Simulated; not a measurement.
**How SnO2 absorbs and reflects light**

Wanted: where SnO2 starts to absorb, how strongly, and its refractive index.

Program: an electronic-structure code. Level of theory: DFT, PBE, plane-wave PAW, default files, scalar-relativistic, independent-particle optical response without local fields. Results are calculated unless marked as measured.

### Step 1. The structure

The structure is orthorhombic, space group Imma (No. 74). Conventional cell: a = 6.498 Å, b = 6.829 Å, c = 6.828 Å, α = 90.00°, β = 90.00°, γ = 90.00°. Sn has 6 O at 2.09 Å nearest. Nearest to Sn lie 6 O at 2.09 to 2.10 Å. O has 3 Sn at 2.09 to 2.10 Å nearest. Nearest to O lie 3 Sn at 2.09 Å. Farther neighbours and most contacts between anions are not listed.

### Step 2. Ground state and bands

The self-consistent density comes first; it also tells whether there is a gap, which decides the occupations and the need for a Drude term.

This step: DFT, PBE, plane-wave PAW, default files, scalar-relativistic, ground state.

input.yaml

```yaml
crystal:
  lattice:
    - [-3.248897, 3.41447, 3.414021]
    - [3.248897, -3.41447, 3.414021]
    - [3.248897, 3.41447, -3.414021]
  atoms:
    - { symbol: Sn, position: [0.5, 0.0, 0.0] }
    - { symbol: Sn, position: [0.5, 0.5, 0.5] }
    - { symbol: Sn, position: [0.003599, 0.753599, 0.25] }
    - { symbol: Sn, position: [0.996401, 0.246401, 0.75] }
    - { symbol: O, position: [0.806496, 0.803774, 0.497278] }
    - { symbol: O, position: [0.806496, 0.309218, 0.002722] }
    - { symbol: O, position: [0.302435, 0.24594, 0.056495] }
    - { symbol: O, position: [0.689445, 0.24594, 0.443505] }
    - { symbol: O, position: [0.310555, 0.75406, 0.556495] }
    - { symbol: O, position: [0.193504, 0.690782, 0.997278] }
    - { symbol: O, position: [0.697565, 0.75406, 0.943505] }
    - { symbol: O, position: [0.193504, 0.196226, 0.502722] }
kpoints:
  mp_grid: { grid: [5, 5, 5] }
  band_path:
    path:
      - [[0.0, 0.0, 0.0], [0.47634207, -0.47634207, -0.47634207], [0.47627633, -0.47640782, -0.47627633], [0.0, -0.5, 0.0], [-0.25, -0.25, -0.25], [0.0, 0.0, -0.5], [-0.47634207, 0.47634207, -0.52365793], [-0.5, 0.5, -0.5], [0.0, 0.0, 0.0], [-0.49993425, -0.49993425, 0.49993425], [-0.5, 0.0, 0.0], [-0.25, -0.25, -0.25]]
      - [[-0.47627633, -0.52359218, 0.47627633], [-0.49993425, -0.49993425, 0.49993425]]
      - [[-0.50006575, 0.49993425, -0.49993425], [-0.5, 0.5, -0.5]]
    npoints: 4
scf:
  occupations: { method: fermi_dirac, width: 0.05 }
  n_extra_bands: 16
hamiltonian:
  xc: pbe
  pseudopotentials: { kind: paw }
output:
  forces: true
  stress: true
  populations: true
  write_bands: true
```

Run with:

```sh
$ dft run input.yaml --threads 4 --pin off --max-ram 8192MiB --backend cpu --events-out ev --progress --plain --runs-dir out
```

Numbers of over 12 decimals in the logs are rounded to 6 here.

Output:

```text
scf.n_extra_bands = 16 over 52 filled bands (N_el = 104.0): the run solves 68 bands
Engine: dft, x86_64-unknown-linux-gnu
Pseudopotentials: kind: paw
Pseudopotential: Sn, paw, valence charge 14, recommended cutoff 420 eV (normal), Sn.paw
Pseudopotential: O, paw, valence charge 6, recommended cutoff 420 eV (normal), O.paw
Functional definition: PBE
  parameter kappa = 0.804
  parameter beta = 0.066725
  exchange = pbe_x(kappa = kappa, mu = beta*pi^2/3)
  correlation = pbe_c(beta = beta)
Crystal: 12 atoms, lattice volume = 151.491 Å³
Basis set: ecut = 420 eV, 2975 PW (Γ), exchange–correlation on 80×80×80 points (8 copies of the dense FFT grid, shifted against one another)
Bands: 68, of which v1, the nominal top of the filled ones, is band 52 counted from 1 (51 counted from 0)
Symmetry: 8 space group operations
Space group: Imma (ITA 74), of the structure as read, at distance tolerance 5.3e-5 Å
k-points: 27 of 125
Non-local potential: Sn, projectors of the file, l = 0: 2, l = 1: 2, l = 2: 2, l = 3: 2
Non-local potential: O, projectors of the file, l = 0: 2, l = 1: 2, l = 2: 1
PAW form: soft (Blöchl's): semilocal exchange-correlation on the pseudo side does not see the compensation charge
PAW one-centre angular grid: Sn, 590 points (default); XC on 64 Gauss nodes
PAW one-centre angular grid: O, 110 points (default); XC on 64 Gauss nodes
Initial density: superposition of atomic densities (neutral atoms: chi_scale 0, normalization atom), corrected by the library's trained network
Initial wavefunctions: pseudopotential atomic-orbital guess
Functional: x = pbe(κ = 0.804, μ = 0.219515), c = pbe(β = 0.066725)
SCF iter   1: F=—  HF=-28635.929148 eV  |F-HF|=—  |Δ(HF+E_count)|=         —  Δρ=1.35e-3  dr2=1.33e-3  ethr=1.77e-3  ⟨swp⟩=5.4  Hψ=7526  notcnv=0  defer=117
preconditioner: auto → Resta (q_TF=auto, 2.563 Å⁻¹)  ε∞=3.3  [insulator: Δε(μ)=0.628 eV  Ē_g=20.192 eV  σ=0.050 eV  W_gap=1.00  n_scr=42 (ndim 8)  ℏωp=30.8 eV  f_vac=0.037  D(μ)=0.00/eV (n_scr^D=0)  ε∞_Penn≈3.3]
SCF iter   2: F=—  HF=-28635.931460 eV  |F-HF|=—  |Δ(HF+E_count)|=   2.31e-3  Δρ=6.69e-4  dr2=2.71e-4  ethr=1.28e-6  ⟨swp⟩=2.3  Hψ=3566  notcnv=0  defer=187
SCF iter   3: F=—  HF=-28635.931904 eV  |F-HF|=—  |Δ(HF+E_count)|=   4.44e-4  Δρ=3.23e-4  dr2=8.25e-5  ethr=2.61e-7  ⟨swp⟩=2.8  Hψ=2890  notcnv=0  defer=187
SCF iter   4: F=—  HF=-28635.932110 eV  |F-HF|=—  |Δ(HF+E_count)|=   2.05e-4  Δρ=4.47e-5  dr2=3.23e-6  ethr=7.94e-8  ⟨swp⟩=2.0  Hψ=2350  notcnv=0  defer=187
SCF iter   5: F=—  HF=-28635.932112 eV  |F-HF|=—  |Δ(HF+E_count)|=   2.78e-6  Δρ=1.84e-5  dr2=4.01e-7  ethr=3.10e-9  ⟨swp⟩=2.0  Hψ=2422  notcnv=0  defer=187
SCF iter   6: F=—  HF=-28635.932112 eV  |F-HF|=—  |Δ(HF+E_count)|=   1.26e-7  Δρ=1.39e-5  dr2=2.41e-7  ethr=9.62e-11  ⟨swp⟩=10.9  Hψ=9086  notcnv=0
SCF iter   7: F=-28635.932112 eV  HF=-28635.932112 eV  |F-HF|=1.08e-8  |Δ(HF+E_count)|=   9.27e-9  Δρ=4.50e-6  dr2=2.36e-8  ethr=9.62e-11  ⟨swp⟩=3.5  Hψ=6133  notcnv=0
SCF 1 converged in 7 iterations: F = -28635.932112 eV  dr2 = 2.36e-8
  greatest PAW one-centre occupation: 0.996 electrons in one spin orbital (limit 2), on the Sn atom at site 1 (counted from 0), in its partial waves of l = 2
NSCF: frozen V_eff on 55 k-points
SCF converged after 7 iterations
Free energy (F): -28635.932112 eV
Harris-Foulkes:  -28635.932112 eV  (|F-HF|=1.08e-8)
Internal energy: -28635.932082 eV  (E = F + TS)
E sigma→0 (E₀):  -28635.932097 eV
Entropy (-TS):   -0.000031 eV (-0.003 meV/atom)
Fermi energy:    9.014323 eV
--- Per-component energies (eV) ---
  E_band       = -314.646293
  E_kinetic    = 2154.790339
  E_local      = -5935.171215  (includes V_loc(G=0)·N_el)
  E_nonlocal   = 267.513987
  E_hartree    = 3049.577391
  E_xc         = -2106.195866
  E_vxc        = -1122.909878  (∫ρ·V_xc dr)
  E_paw        = -17856.353142  (= ΣΔE_a)
  E_vpaw       = -1778.043246  (= ΣTr[D̂ρ^β])
  E_aug_tail   = 0.019673  (compensation charges beyond the density's cutoff)
  E_ewald      = -8210.113249
  E_smearing   = -0.000031  (= −TS)
  E_closure    = -0.000000  (closes the sum)
  Σ components = -28635.932112   (vs F -28635.932112, Δ=0.00e0)
--- Forces (eV/Å), atoms counted from 1 ---
  atom   1  Sn     0.00000000    -0.00000000     0.00000000
  atom   2  Sn    -0.00000000    -0.00000000     0.00000000
  atom   3  Sn     0.00000000     0.00000000    -0.05904240
  atom   4  Sn     0.00000000     0.00000000     0.05904240
  atom   5  O      0.03299304    -0.00000000     0.03112221
  atom   6  O     -0.03299304    -0.00000000     0.03112221
  atom   7  O      0.00000000     0.03177655     0.03265840
  atom   8  O      0.00000000    -0.03177655     0.03265840
  atom   9  O      0.00000000     0.03177655    -0.03265840
  atom  10  O      0.03299304    -0.00000000    -0.03112221
  atom  11  O      0.00000000    -0.03177655    -0.03265840
  atom  12  O     -0.03299304    -0.00000000    -0.03112221
  max |Σ_I F_I| component: 4.16e-17 eV/Å
--- Stress (GPa, compression-positive) ---
       -1.377873       0.000000       0.000000
        0.000000      -0.560051       0.000000
        0.000000       0.000000      -0.530562
  P = ⅓ Tr σ = -0.8228 GPa (-8.228 kbar)
--- Band table (eV; the first three rows and the last of 27) ---
  k-point 0: bands = [... 48 lower, 7.9214, 7.9613, 7.9695, 8.6883, 9.3153, 13.0089, 13.0115, 14.3339, ... 12 higher]
  k-point 1: bands = [... 48 lower, 7.8825, 7.9348, 7.9772, 8.5496, 10.4082, 13.1891, 13.3147, 14.3574, ... 12 higher]
  k-point 2: bands = [... 48 lower, 7.8674, 7.9278, 8.1023, 8.3180, 11.9962, 13.0966, 13.9874, 14.3837, ... 12 higher]
  k-point 26: bands = [... 48 lower, 7.6246, 7.6407, 7.8548, 7.8563, 13.0251, 13.0260, 13.4855, 14.7671, ... 12 higher]
--- Löwdin populations: 12 sites ---
  site symbol       q [e]
     0     Sn     12.2850
     1     Sn     12.2850
     2     Sn     12.2850
     3     Sn     12.2850
     4      O      6.7940
     5      O      6.7940
     6      O      6.7940
     7      O      6.7940
     8      O      6.7940
     9      O      6.7940
    10      O      6.7940
    11      O      6.7940
  spilling = 0.004885 (of n_electrons = 104.000000)
```

Run time: 7 s. Hardware: 4 threads of Intel Xeon Platinum 8488C (Sapphire Rapids), shared host; peak memory 0.81 GiB; 27 s of CPU time.

The column dr2 measures how far the density is from self-consistency, as an energy; F and HF (Harris–Foulkes) agree once it is small.

Numbers from this step:

- free energy: -28635.9321 eV
- Fermi energy: 9.014 eV
- gap by band count: 0.6270 eV
- electrons: 104
- symmetry operations: 8
- pressure: -0.8228 GPa
- volume: 151.5 Å³
- gap on the path: 0.6270 eV
- least direct gap on the path: 0.6270 eV

There is a gap, 0.63 eV on the path, so no carriers' term is needed. The cell is left with a pressure of -0.8 GPa and forces up to 0.06 eV/Å, as it stands unrelaxed at this level.

The electronic bands at the labelled points (eV, zero at the Fermi level; v1 is the highest filled band, c1 the lowest empty one):

```
     point     v4     v3     v2     v1    c1    c2    c3    c4
         Γ  -1.09  -1.05  -1.04  -0.33  0.30  4.00  4.00  5.32
   halfway  -1.13  -1.11  -1.11  -0.74  2.75  4.21  4.21  5.96
         X  -1.49  -1.49  -1.17  -1.17  3.92  3.92  5.06  5.37
   halfway  -1.49  -1.49  -1.17  -1.17  3.92  3.92  5.06  5.37
         L  -1.49  -1.49  -1.17  -1.17  3.92  3.92  5.06  5.37
   halfway  -1.29  -1.17  -1.13  -0.94  3.74  4.24  4.31  5.82
         T  -1.13  -1.12  -0.82  -0.79  3.64  3.64  5.23  5.25
   halfway  -1.16  -1.16  -0.91  -0.88  3.94  3.94  5.10  5.12
         W  -1.10  -1.10  -1.08  -1.08  4.60  4.60  4.61  4.61
   halfway  -1.16  -1.16  -0.90  -0.90  3.94  3.94  5.11  5.11
         R  -1.12  -1.12  -0.81  -0.81  3.64  3.64  5.24  5.24
   halfway  -1.29  -1.17  -1.13  -0.94  3.74  4.24  4.31  5.82
        X1  -1.49  -1.49  -1.17  -1.17  3.92  3.92  5.06  5.37
   halfway  -1.50  -1.49  -1.17  -1.17  3.91  3.91  5.14  5.29
         Z  -1.50  -1.50  -1.17  -1.17  3.91  3.91  5.21  5.22
   halfway  -1.37  -1.29  -1.10  -0.77  2.43  4.55  4.73  5.26
         Γ  -1.09  -1.05  -1.04  -0.33  0.30  4.00  4.00  5.32
   halfway  -1.37  -1.29  -1.10  -0.77  2.43  4.55  4.72  5.26
         Y  -1.50  -1.50  -1.17  -1.17  3.91  3.91  5.21  5.22
   halfway  -1.39  -1.39  -1.05  -1.05  3.72  3.72  5.32  5.32
         S  -1.07  -1.07  -0.92  -0.92  3.52  3.52  5.47  5.48
   halfway  -1.12  -1.12  -0.97  -0.97  3.87  3.87  5.23  5.23
         W  -1.10  -1.10  -1.08  -1.08  4.60  4.60  4.61  4.61
jump to L1  -1.49  -1.49  -1.17  -1.17  3.92  3.92  5.06  5.37
   halfway  -1.50  -1.49  -1.17  -1.17  3.91  3.91  5.14  5.29
         Y  -1.50  -1.50  -1.17  -1.17  3.91  3.91  5.21  5.22
```

(Part 1 of 2 ends here.)

[Logs are printed without paths, hosts, clocks, repeated set-up lines and the standing remarks that a program may print on its own settings, such as how far it seeks lower states.]

[Hosts, paths, dates, database ids (printed as entryN), source tags and the programs' standing remarks are cut or masked in the printed files.]
